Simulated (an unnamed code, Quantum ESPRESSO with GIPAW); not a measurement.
# What 29Si, 137Ba and 17O NMR sees in a model silicate glass

The model is a silicate glass of 25 atoms, Si7BaMgO16, relaxed by DFT.

```xyz
25
Lattice="7.5516 -0.0123 0.9235 -0.0123 7.2213 -0.1645 0.9235 -0.1645 7.2183" Properties=species:S:1:pos:R:3 pbc="T T T"
Si    6.8490    6.5757    7.1246
Si    2.1323    2.0411    1.6660
Si    6.0865    4.7386    2.1631
Si    1.8407    5.7703    4.7244
Si    3.8254   -0.1794    6.8585
Si    6.5196    1.5828    2.4908
Si    1.6744    5.1816    1.6913
Ba    4.1498    3.1067    4.5911
Mg    4.1020    7.0513    3.3114
O     2.0741    4.3156    5.2618
O     2.1534    5.9193    3.0860
O     2.3523    6.0906    0.5164
O     0.5672    1.6591    1.8757
O     3.1129   -0.3830    5.3761
O     2.5784    1.5086    0.1351
O     7.9782    6.5098    5.9597
O     5.4029    6.8816    6.4187
O     2.2970    3.6842    1.6059
O     3.0832    1.4343    2.7963
O     4.9947    5.2821    3.2075
O     5.9980    3.1090    2.1424
O     6.2942    0.6949    1.1221
O     5.6617    1.0317    3.7208
O     7.6192    5.1868    2.5567
O     6.7121    5.1265    7.8602
```

Atoms are numbered through the whole cell, in this order.

```csv
atom,surroundings,further,mean bond (Å),bridge angle (°)
Si1,Q4,next 4 Si,1.627,146
Si2,Q3,next 3 Si,1.639,146
Si3,Q3,next 3 Si,1.632,150
Si4,Q3,next 3 Si,1.649,136
Si5,Q4,next 4 Si,1.633,143
Si6,Q3,next 3 Si,1.631,159
Si7,Q4,next 4 Si,1.628,154
Ba8,Ba[6],-,2.834,-
O10,non-bridging Si-O,near 1 Ba,1.568,-
O11,bridging Si-O-Si,near 1 Mg,1.662,137
O12,bridging Si-O-Si,-,1.625,170
O13,bridging Si-O-Si,-,1.627,158
O14,bridging Si-O-Si,near 1 Mg,1.690,130
O15,bridging Si-O-Si,near 1 Ba,1.658,129
O16,bridging Si-O-Si,-,1.628,139
O17,bridging Si-O-Si,-,1.630,144
O18,bridging Si-O-Si,-,1.638,151
O19,non-bridging Si-O,"near 1 Ba, 1 Mg",1.597,-
O20,non-bridging Si-O,"near 1 Ba, 1 Mg",1.606,-
O21,bridging Si-O-Si,near 1 Ba,1.641,155
O22,bridging Si-O-Si,-,1.632,164
O23,non-bridging Si-O,"near 1 Ba, 1 Mg",1.598,-
O24,bridging Si-O-Si,-,1.626,160
O25,bridging Si-O-Si,-,1.638,134
```

Estimate the calculated NMR parameters of the sites listed (PBE; shieldings by GIPAW, field gradients by a separate PAW run).

Reference lines, from the same functional and files: 29Si: δ = (307.6 − σ) / 1.246, zero at TMS, fitted to 11 measured sites in Al2Si2O5(OH)4, Al2SiO5, BaSiO3, Li2Si2O5, LiAlSi2O6, Mg3Si4O10(OH)2, Na2Si2O5, SiO2 and SrLi2SiO4 and others, with a scatter of 1.4 ppm (standard error over the points kept). Those crystals were relaxed in atoms and cell by the unnamed code on the PAW set used for this model (soft_1). The σ that goes into the line is σ_iso plus the shape term of a spherical sample, 7.2 ppm here. No line is used for 25Mg: fewer than four measured compounds were at hand. The silicon line rests on four-coordinate oxides alone. Of the shifts, some of 29Si (fitted from -108.5 to -68 ppm) lie beyond the fitted range, where the error can exceed the scatter.

σ_iso holds no macroscopic shape term. C_Q is for 137Ba and 17O.

```csv
atom,σ_iso (ppm),span (ppm),δ_iso (ppm),C_Q (MHz),η_Q
Si1,434.7,21.6,-107.8,-,-
Si2,427.4,93.1,-102.0,-,-
Si3,425.2,77.2,-100.2,-,-
Si4,415.7,148.8,-92.6,-,-
Si5,427.6,27.8,-102.1,-,-
Si6,433.2,97.5,-106.6,-,-
Si7,441.9,28.1,-113.6,-,-
Ba8,5232,488,-,-116.0,0.36
O10,96.4,181.9,-,-2.87,0.20
O11,188.6,69.0,-,-5.57,0.66
O12,208.5,84.2,-,-6.76,0.06
O13,208.7,93.7,-,-6.46,0.03
O14,193.2,66.4,-,-4.99,0.83
O15,193.3,75.7,-,-5.33,0.64
O16,207.8,77.8,-,-5.98,0.24
O17,202.7,75.6,-,-6.13,0.21
O18,210.4,85.3,-,-6.34,0.05
O19,161.7,97.1,-,-3.72,0.58
O20,162.0,66.9,-,-3.28,0.66
O21,200.0,64.9,-,-6.05,0.06
O22,205.0,95.7,-,-6.52,0.05
O23,161.7,58.1,-,-3.67,0.53
O24,208.5,92.5,-,-6.50,0.02
O25,196.9,77.2,-,-5.58,0.40
```

The mean 29Si shift falls with the number of bridging anions, by 8 ppm per bridge from Q3 to Q4, the order on which Qn assignments rest. Non-bridging oxygens have smaller couplings than bridging ones (mean P_Q 3.5 against 6.1 MHz), as their bonds to the modifiers are more ionic. Over the 12 sites of class bridging Si-O-Si, σ_iso falls with the mean bond length, by 3.1 ppm for each 0.01 Å (correlation -0.80). The shares of structural units belong to this one small cell, cooled at 50 K/ps, and are not those of a real glass; strain and the lack of motion tend to raise C_Q of tetrahedral and modifier sites. In tests on four oxide crystals this set-up gave field gradients 4 to 9 % above those of a second PAW code at oxygen, and 6 % below at Al in corundum. Spin-orbit coupling is missing, which matters for the heavy atoms and their light neighbours. Semilocal functionals place the empty d states of Ba too low, which deshields neighbouring O and F too much. The k mesh (2×2×2, shifted) is coarse and was not converged for this cell.

Wall times in the study that this comes from, which may hold more runs than are used here (PBE, BaMgSi7O16, 25 atoms, k-mesh 2×2×2), on shared hosts:

| program | run | cutoff | hardware | wall time |
| --- | --- | --- | --- | --- |
| unnamed code | SCF and fields at the nuclei | 420 eV | 4 threads of Arm Neoverse V1 | 11 s |

Each time is that of one step. Some steps read the files of earlier runs, which need not all be listed here.

[Logs are printed without paths, hosts, clocks, repeated set-up lines and the standing remarks that a program may print on its own settings, such as how far it seeks lower states.]

[Hosts, paths, dates, database ids (printed as entryN), source tags and the programs' standing remarks are cut or masked in the printed files.]

[Where a shifted k mesh is named, it is that of the shielding runs; field gradients and relaxations by the unnamed code can have run on the unshifted mesh.]

[This study's Quantum ESPRESSO runs used a patched development version (8.0dev).]
